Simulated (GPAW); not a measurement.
Records of electronic-structure calculations.

## WSi2As4 monolayer: simulated STM images

The cell holds 7 atoms: 4 As, 2 Si and 1 W. Its edges and angles: a = 3.614 Å, b = 3.614 Å, c = 28.000 Å, α = 90.0°, β = 90.0°, γ = 120.0°. Vacuum lies along c.

```xyz
7
Lattice="3.6140 0.0000 0.0000 -1.8070 3.1298 0.0000 0.0000 0.0000 27.9997" Properties=species:S:1:pos:R:3
As    0.0000    0.0000    9.0000
Si    0.0000    2.0866   10.1255
As    0.0000    2.0866   12.5033
W     0.0000    0.0000   13.9999
As    0.0000    2.0866   15.4964
Si    0.0000    2.0866   17.8743
As    0.0000    0.0000   18.9997
```

- method: GPAW, PAW setups; slab in vacuum (and 1 further level or step)
- program: GPAW 26.7.0
- settings of one run: mode pw, cutoff 400 eV, PBE, k mesh (9, 9), fermi-dirac smearing, smearing width 0.05 eV, nbands 200, dipole on, probe 6.8 Å, height 3 Å, vac 9 Å, STM (-1, 1) V
- cost: 3 runs, 36 min in all on 1 thread of Arm Neoverse V1, shared host (the runs of this entry)
- notes: The images are of Tersoff-Hamann type: an s-wave tip, no tip-sample forces, heights closer than in a microscope. The layer’s cell and atoms come from the relaxation; spin-orbit coupling and temperature are left out.
- work function, upper and lower face (Fermi level placed in the gap by the smearing): 4.440 and 4.454 eV
- ionisation energy from the upper face (highest filled level on the mesh): 4.79 eV
- electron affinity from the upper face (lowest empty Kohn-Sham level on the mesh): 4.08 eV
- dipole along the normal: 7.2e-4 e Å
- corrugation at -1 V: 0.271 Å
- corrugation at 1 V: 0.189 Å

The corrugation at constant current is largest at -1 V, where the tip height varies by 0.27 Å over the cell. Negative sample bias images filled states, positive bias empty ones. The levels nearest the Fermi level on the mesh lie 0.711 eV apart, so the slab is gapped there: the smearing puts the Fermi level inside the gap, and from either face the ionisation energy is the work function plus 0.35 eV. Both are Kohn-Sham levels on the mesh, and semilocal gaps are too small, so the affinity tends to come out too large and the ionisation energy too small.

[Logs are printed without paths, hosts, clocks, repeated set-up lines and the standing remarks that a program may print on its own settings, such as how far it seeks lower states.]

[Hosts, paths, dates, database ids (printed as entryN), source tags and the programs' standing remarks are cut or masked in the printed files.]
